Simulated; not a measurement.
## C3N (honeycomb, ordered): the gap up the ladder of methods

Aim: the gap of C3N (honeycomb, ordered) at several levels of theory on one structure, with the time that each takes.

Main program and level: unnamed code; density functionals, hybrids and G0W0, plane waves, PAW.

Most raw output is cut from this account.

In doubt: masses and optical values from hybrid runs of this build are listed as unsure (step 7), which bears on the screening that GW takes from such a start.

## Step 1: The structure

The cell holds 8 atoms: 2 N and 6 C. Cell: a = 4.859 Å, b = 4.859 Å, c = 23.200 Å, α = 90.0°, β = 90.0°, γ = 120.0°. Vacuum lies along c.

The structure was relaxed with PBE. The runs that relaxed it are not among those shown. The Coulomb interaction is cut off across the vacuum.

The logs state that the PAW files were generated under PBE.

## Step 2: PBE on the 6×6×1 mesh

Levels along a band path and on the mesh show where this functional puts the band edges.

This step: DFT, PBE, plane waves, PAW; PAW set soft_1.

The input, input.yaml:

```yaml
crystal:
  lattice:
    - [4.8594418736, 0.0, 0.0]
    - [-2.4297209368, 4.2084001108, 0.0]
    - [0.0, 0.0, 23.2]
  atoms:
    - { symbol: "N", position: [0.3333333333, 0.6666666667, 0.5] }
    - { symbol: "N", position: [0.6666666667, 0.3333333333, 0.5] }
    - { symbol: C, position: [0.1666506101, 0.3333012201, 0.5] }
    - { symbol: C, position: [0.3333012201, 0.1666506101, 0.5] }
    - { symbol: C, position: [0.1666506101, 0.8333493899, 0.5] }
    - { symbol: C, position: [0.8333493899, 0.1666506101, 0.5] }
    - { symbol: C, position: [0.6666987799, 0.8333493899, 0.5] }
    - { symbol: C, position: [0.8333493899, 0.6666987799, 0.5] }
  periodic: [true, true, false]
kpoints:
  mp_grid: { grid: [6, 6, 1] }
  band_path:
    path:
      - [0, 0, 0]
      - [0.5, 0, 0]
      - [0.3333333333333, 0.3333333333333, 0]
      - [0, 0, 0]
    npoints: 10
hamiltonian:
  xc: pbe
  pseudopotentials: { kind: paw, paw: { folder: soft_1 } }
scf:
  occupations: { method: fermi_dirac, width: 0.02 }
  n_extra_bands: 6
output:
  eigenvalues: true
  write_density: true
  write_potential: true
  elf: true
  volumetric_format: npy
```

On the command line:

```sh
$ dft run input.yaml --threads 4 --pin off --max-ram 17510MiB --backend cpu --events-out ev --progress --plain --runs-dir out
```

The job ended after 6.4 s (4 threads of Arm Neoverse V1, shared host; peak memory 0.73 GiB).

This step gave:

- filled bands: 17
- gap: 0.4004 eV
- valence top at: M
- conduction bottom at: Γ
- least direct gap: 1.491 eV
- cell height: 23.2 Å
- thickness between outer atoms: 0 Å
- ionisation potential (top face): 3.160 eV
- electron affinity (top face): 2.760 eV

Over mesh and path the gap is 0.400 eV, from k = (0.500, 0.000, 0.000) to k = Γ. The least direct gap found is 1.491 eV, at k = (0.250, 0.000, 0.000). The program's warnings for this run: xc potential rough in thin density.

## Step 3: r2SCAN on the 6×6×1 mesh

r2SCAN is a meta-GGA: it depends on the kinetic-energy density as well as on the density and its gradient.

This step: DFT, r2SCAN, plane waves, PAW; PAW set soft_1.

Edit input.yaml of step 2 so:

```diff
@@ -19,12 +19,12 @@
     path:
-      - [0, 0, 0]
-      - [0.5, 0, 0]
-      - [0.3333333333333, 0.3333333333333, 0]
-      - [0, 0, 0]
-    npoints: 10
+      - [0.0, 0.0, 0.0]
+      - [0.5, 0.0, 0.0]
+      - [0.3333333333, 0.3333333333, 0.0]
+      - [0.25, 0.0, 0.0]
+    npoints: 1
 hamiltonian:
-  xc: pbe
+  xc: r2scan
   pseudopotentials: { kind: paw, paw: { folder: soft_1 } }
 scf:
-  occupations: { method: fermi_dirac, width: 0.02 }
+  occupations: { method: fixed }
   n_extra_bands: 6
@@ -32,5 +32 @@
   eigenvalues: true
-  write_density: true
-  write_potential: true
-  elf: true
-  volumetric_format: npy
```

Elapsed: 6.7 s, on 4 threads; peak memory 1.5 GiB; 25 s of CPU time.

Numbers from this step:

- gap: 0.5363 eV
- valence top at: M
- conduction bottom at: Γ
- least direct gap: 1.687 eV
- cell height: 23.2 Å
- thickness between outer atoms: 0 Å
- ionisation potential (top face): 3.243 eV
- electron affinity (top face): 2.707 eV

Over mesh and listed points the gap is 0.536 eV, from k = (0.500, 0.000, 0.000) to k = Γ. The least direct gap found is 1.687 eV, at k = (0.250, 0.000, 0.000). r2SCAN against PBE: 0.536 − 0.400 = +0.136 eV. The runs also differ in plane-wave cutoff (420 eV and 500 eV), so how much of this comes from the functional alone is not known.

## Step 4: HSE06 on the 3×3×1 mesh

HSE06 mixes in a quarter of exact exchange at short range.

This step: DFT, HSE06, plane waves, PAW; PAW set soft_1.

Edit input.yaml of step 3 so:

```diff
@@ -16,3 +16,3 @@
 kpoints:
-  mp_grid: { grid: [6, 6, 1] }
+  mp_grid: { grid: [3, 3, 1] }
   band_path:
@@ -25,3 +25,3 @@
 hamiltonian:
-  xc: r2scan
+  xc: hse06
   pseudopotentials: { kind: paw, paw: { folder: soft_1 } }
@@ -30,3 +30,8 @@
   n_extra_bands: 6
+  convergence: { dr2_threshold: 1.0e-10 }
 output:
   eigenvalues: true
+  write_density: true
+  write_potential: true
+  elf: true
+  volumetric_format: npy
```

Run time: 51 s. Hardware: 4 threads; peak memory 0.94 GiB; 3.1 min of CPU time.

Numbers from this step:

| Quantity | Value |
| --- | --- |
| gap | 1.068 eV |
| valence top at | M |
| conduction bottom at | Γ |
| least direct gap | 2.314 eV |
| ionisation potential (top face) | 3.566 eV |
| electron affinity (top face) | 2.498 eV |
| exact-exchange fraction | 0.25 |

Over mesh and listed points the gap is 1.068 eV, from k = (0.500, 0.000, 0.000) to k = Γ. The least direct gap found is 2.314 eV, at k = (0.250, 0.000, 0.000). On the 3×3×1 mesh alone the same run gives 1.357 eV, so that mesh misses an edge of HSE06: 1.357 − 1.068 = +0.289 eV. HSE06 against PBE: 1.068 − 0.400 = +0.668 eV. The runs also differ in mesh (6×6×1 and 3×3×1), so how much of this comes from the functional alone is not known. The program's warnings for this run: xc potential rough in thin density.

## Step 5: PBE0 on the 3×3×1 mesh

PBE0 mixes in a quarter of exact exchange at all distances.

This step: DFT, PBE0, plane waves, PAW; PAW set soft_1.

Edit input.yaml of step 4 so:

```diff
@@ -25,3 +25,3 @@
 hamiltonian:
-  xc: hse06
+  xc: pbe0
   pseudopotentials: { kind: paw, paw: { folder: soft_1 } }
@@ -30,8 +30,3 @@
   n_extra_bands: 6
-  convergence: { dr2_threshold: 1.0e-10 }
 output:
   eigenvalues: true
-  write_density: true
-  write_potential: true
-  elf: true
-  volumetric_format: npy
```

Wall time 49 s (4 threads); peak memory 0.95 GiB; 2.9 min of CPU time.

This step gave:

| Item | Value |
| --- | --- |
| gap | 1.788 eV |
| valence top at | M |
| conduction bottom at | Γ |
| least direct gap | 3.029 eV |
| ionisation potential (top face) | 3.930 eV |
| electron affinity (top face) | 2.142 eV |
| exact-exchange fraction | 0.25 |

Over mesh and listed points the gap is 1.788 eV, from k = (0.500, 0.000, 0.000) to k = Γ. The least direct gap found is 3.029 eV, at k = (0.000, 0.333, 0.000). On the 3×3×1 mesh alone the same run gives 2.072 eV, so that mesh misses an edge of PBE0: 2.072 − 1.788 = +0.284 eV. PBE0 against HSE06: 1.788 − 1.068 = +0.720 eV, with the same mesh, files and cutoff, and both edges at the same k points.

## Step 6: G0W0@PBE, 3×3×1 mesh, 325 empty bands, screening to 45 eV, PAW set soft_1 files

G0W0 replaces the xc potential by a self-energy built once from the orbitals of the start. Levels are corrected in the window of bands that the input names, at points of the mesh.

This step: G0W0 on PBE, plane waves, PAW; PAW set soft_1.

Edit input.yaml of step 5 so:

```diff
@@ -17,11 +17,4 @@
   mp_grid: { grid: [3, 3, 1] }
-  band_path:
-    path:
-      - [0.0, 0.0, 0.0]
-      - [0.5, 0.0, 0.0]
-      - [0.3333333333, 0.3333333333, 0.0]
-      - [0.25, 0.0, 0.0]
-    npoints: 1
 hamiltonian:
-  xc: pbe0
+  xc: pbe
   pseudopotentials: { kind: paw, paw: { folder: soft_1 } }
@@ -29,4 +22,8 @@
   occupations: { method: fixed }
-  n_extra_bands: 6
-output:
-  eigenvalues: true
+  convergence: { dr2_threshold: 1.0e-10 }
+gw:
+  n_empty_bands: 325
+  ecut_chi: 45.0
+  qp_bands: [v2, c2]
+  qp_kpoints: band_edges
+  screening: { model: contour_deformation }
```

The job ended after 29 s (4 threads; peak memory 1.7 GiB; 1.8 min of CPU time).

Numbers from this step:

| Item | Value |
| --- | --- |
| bands summed | 342 |
| plane waves in the screening matrix | 343 |
| G0W0 gap over the corrected points | 1.104 eV |
| k of the valence top | 0, 0.3333, 0 |
| k of the conduction bottom | 0, 0, 0 |
| starting gap on the mesh | 0.6102 eV |
| Z at the valence top | 0.6504 |
| Z at the conduction bottom | 0.6675 |
| least direct G0W0 gap over the corrected points | 2.095 eV |

Over all 3 irreducible mesh points the G0W0 gap is 1.104 eV, from k = (0.000, 0.333, 0.000) to k = Γ. The PBE gap of this run on the mesh is 0.610 eV. The two states that bound the G0W0 gap lie that far apart at the start, so the correction of the gap is 1.104 − 0.610 = +0.494 eV. The program marks 2 of the 12 corrected levels as in doubt (energies apart), neither edge state among them.

## Step 7: G0W0@HSE06, 3×3×1 mesh, 151 empty bands, screening to 27 eV, PAW set soft_1 files

This step: G0W0 on HSE06, plane waves, PAW; PAW set soft_1.

Edit input.yaml of step 6 so:

```diff
@@ -18,3 +18,3 @@
 hamiltonian:
-  xc: pbe
+  xc: hse06
   pseudopotentials: { kind: paw, paw: { folder: soft_1 } }
@@ -22,6 +22,5 @@
   occupations: { method: fixed }
-  convergence: { dr2_threshold: 1.0e-10 }
 gw:
-  n_empty_bands: 325
-  ecut_chi: 45.0
+  n_empty_bands: 151
+  ecut_chi: 27.0
   qp_bands: [v2, c2]
```

Wall time 1.9 min (4 threads); peak memory 2.4 GiB.

This step gave:

```yaml
bands_summed: 168
plane_waves_in_the_screening_matrix: 151
g0w0_gap_over_the_corrected_points: 1.865 eV
k_of_the_valence_top: 0, 0.3333, 0
k_of_the_conduction_bottom: 0, 0, 0
starting_gap_on_the_mesh: 1.357 eV
z_at_the_valence_top: 0.7247
z_at_the_conduction_bottom: 0.7371
least_direct_g0w0_gap_over_the_corrected_points: 2.933 eV
```

Over all 3 irreducible mesh points the G0W0 gap is 1.865 eV, from k = (0.000, 0.333, 0.000) to k = Γ. The HSE06 gap of this run on the mesh is 1.357 eV. The two states that bound the G0W0 gap lie that far apart at the start, so the correction of the gap is 1.865 − 1.357 = +0.508 eV. G0W0@HSE06 against G0W0@PBE with 168 bands (a further run, in the table below): 1.865 − 1.161 = +0.704 eV, with the same mesh, files and cutoffs, and both edges at the same k points. The program doubts an edge level of G0W0@PBE with 168 bands (3×3×1, soft_1 PAW). The program marks 1 of the 12 corrected levels as in doubt (Z outside unit interval, energies apart, Σc rises), neither edge state among them.

## Step 8: The ladder

Each gap is the least one over the points named; times are wall times on shared hosts, not benchmarks. A G0W0 time includes the run's own self-consistent start. Runs with listed points see these and the mesh alone, so an edge that moves elsewhere is missed. Rows marked * are further runs, not shown as steps, whose inputs differ from the G0W0 step on the same start in the columns given; solver thresholds can differ too. Rows marked ? have an edge level that the program doubts. Symmetry makes (0.500, 0.000, 0.000) and (0.000, -0.500, 0.000) one point.

```csv
level,mesh,"files, cutoff","bands summed, screening",points,gap (eV),valence top,conduction bottom,least direct gap (eV),time
PBE,6×6×1,"soft_1 PAW, 420 eV",-,mesh and path,0.400,"(0.500, 0.000, 0.000)",Γ,1.491,6.4 s
r2SCAN,6×6×1,"soft_1 PAW, 500 eV",-,mesh and listed points,0.536,"(0.500, 0.000, 0.000)",Γ,1.687,6.7 s
HSE06,3×3×1,"soft_1 PAW, 420 eV",-,mesh and listed points,1.068,"(0.500, 0.000, 0.000)",Γ,2.314,51 s
PBE0,3×3×1,"soft_1 PAW, 420 eV",-,mesh and listed points,1.788,"(0.500, 0.000, 0.000)",Γ,3.029,49 s
G0W0@PBE*?,3×3×1,"soft_1 PAW, 420 eV","70, 13.5 eV",all 3 irreducible mesh points,1.251,"(0.000, 0.333, 0.000)",Γ,2.270,5.1 s
G0W0@PBE*?,3×3×1,"soft_1 PAW, 420 eV","168, 27 eV",all 3 irreducible mesh points,1.161,"(0.000, 0.333, 0.000)",Γ,2.160,10 s
G0W0@PBE,3×3×1,"soft_1 PAW, 420 eV","342, 45 eV",all 3 irreducible mesh points,1.104,"(0.000, 0.333, 0.000)",Γ,2.095,29 s
G0W0@PBE*,3×3×1,"soft_1 PAW, 420 eV","614, 67.5 eV",all 3 irreducible mesh points,1.116,"(0.000, 0.333, 0.000)",Γ,2.084,79 s
G0W0@PBE*?,6×6×1,"soft_1 PAW, 420 eV","168, 27 eV",all 7 irreducible mesh points,1.100,"(0.000, -0.500, 0.000)",Γ,2.345,39 s
G0W0@HSE06,3×3×1,"soft_1 PAW, 420 eV","168, 27 eV",all 3 irreducible mesh points,1.865,"(0.000, 0.333, 0.000)",Γ,2.933,1.9 min
```

## Step 9: What came out

```json
{
  "PBE, over mesh and path": "0.400 eV",
  "r2SCAN, over mesh and listed points": "0.536 eV",
  "HSE06, over mesh and listed points": "1.068 eV",
  "PBE0, over mesh and listed points": "1.788 eV",
  "G0W0@PBE (342 bands, 3×3×1), over all 3 irreducible mesh points": "1.104 eV",
  "G0W0@HSE06, over all 3 irreducible mesh points": "1.865 eV",
  "known limits": "finite bands, screening cutoff and k mesh; no spin-orbit coupling in G0W0; screening cutoff under 40 eV in some runs"
}
```

In words: The rows run from 0.400 eV (PBE) to 1.865 eV (G0W0@HSE06). They differ in mesh, plane-wave cutoff, bands and screening cutoff of G0W0 and the points over which the gap was sought as well as in level, so only pairs that share these are like for like. PBE0 against HSE06: 1.788 − 1.068 = +0.720 eV, with the same mesh, files and cutoff, and both edges at the same k points. G0W0@HSE06 against G0W0@PBE with 168 bands: 1.865 − 1.161 = +0.704 eV, with the same mesh, files and cutoffs, and both edges at the same k points. The program doubts an edge level of G0W0@PBE with 168 bands (3×3×1, soft_1 PAW). G0W0@PBE (342 bands, 3×3×1) moves the gap of its own start on the mesh by 1.104 − 0.610 = +0.494 eV, between the same two levels. Over mesh and path, PBE puts the valence top at k = (0.500, 0.000, 0.000), where no G0W0 correction was computed. The G0W0 gap over the whole zone is therefore not known from this run; at its settings it can only be equal to or under the 1.104 eV found, and no correction is carried over from another point. For the start itself the gap is 0.400 eV over mesh and path and 0.610 eV on the mesh of the G0W0 run, in runs that differ in mesh (6×6×1 and 3×3×1). G0W0@HSE06 moves the gap of its own start on the mesh by 1.865 − 1.357 = +0.508 eV, between the same two levels. Over mesh and listed points, HSE06 puts the valence top at k = (0.500, 0.000, 0.000), where no G0W0 correction was computed. The G0W0 gap over the whole zone is therefore not known from this run; at its settings it can only be equal to or under the 1.865 eV found, and no correction is carried over from another point. For the start itself the gap is 1.068 eV over mesh and listed points and 1.357 eV on the mesh of the G0W0 run. For G0W0@PBE: from 70 bands and 13.5 eV to 614 bands and 67.5 eV the gap moves by 1.116 − 1.251 = −0.135 eV (rung by rung 1.251, 1.161, 1.104, 1.116 eV); bands and screening cutoff rise together, so their parts are not told apart. An edge row is in doubt in the run with 168 bands, so no limit is drawn and it is not known. The other G0W0 rows are shown at one basis each (168 bands), so their distance from the limit is not known here. With the 6×6×1 mesh in place of the 3×3×1 mesh and all else as in the G0W0@PBE row with 168 bands, the gap differs by 1.100 − 1.161 = −0.061 eV, and that of the start by 0.400 − 0.610 = −0.210 eV; an edge lies at another k point, so this need not be the shift of one pair of states. The program doubts an edge level of G0W0@PBE with 168 bands (6×6×1, soft_1 PAW). The program doubts an edge level of G0W0@PBE with 168 bands (3×3×1, soft_1 PAW). For G0W0@PBE (342 bands, 3×3×1): the program marks 2 of the 12 corrected levels as in doubt (energies apart), neither edge state among them. For G0W0@HSE06: the program marks 1 of the 12 corrected levels as in doubt (Z outside unit interval, energies apart, Σc rises), neither edge state among them. The G0W0 runs are scalar-relativistic. G0W0 is shown with one set of atomic data (soft_1 PAW), so the error from the files is not known here. A screening cutoff under 40 eV is crude: G0W0@HSE06 with 168 bands at 27 eV, G0W0@PBE with 70 bands at 13.5 eV and G0W0@PBE with 168 bands at 27 eV.

[Paths, hosts, dates, memory and timing lines, banners, echoed tables and standing remarks are left out of the program output.]

[Logs are printed without paths, hosts, clocks, repeated set-up lines and the standing remarks that a program may print on its own settings, such as how far it seeks lower states.]

[Runs of the session that timed out or met a known fault of the program may be left out.]

[Cells called generated may have been cut or substituted from an entry of the Crystallography Open Database or the Materials Project.]

[Hosts, paths, dates, database ids (printed as entryN), source tags and the programs' standing remarks are cut or masked in the printed files.]
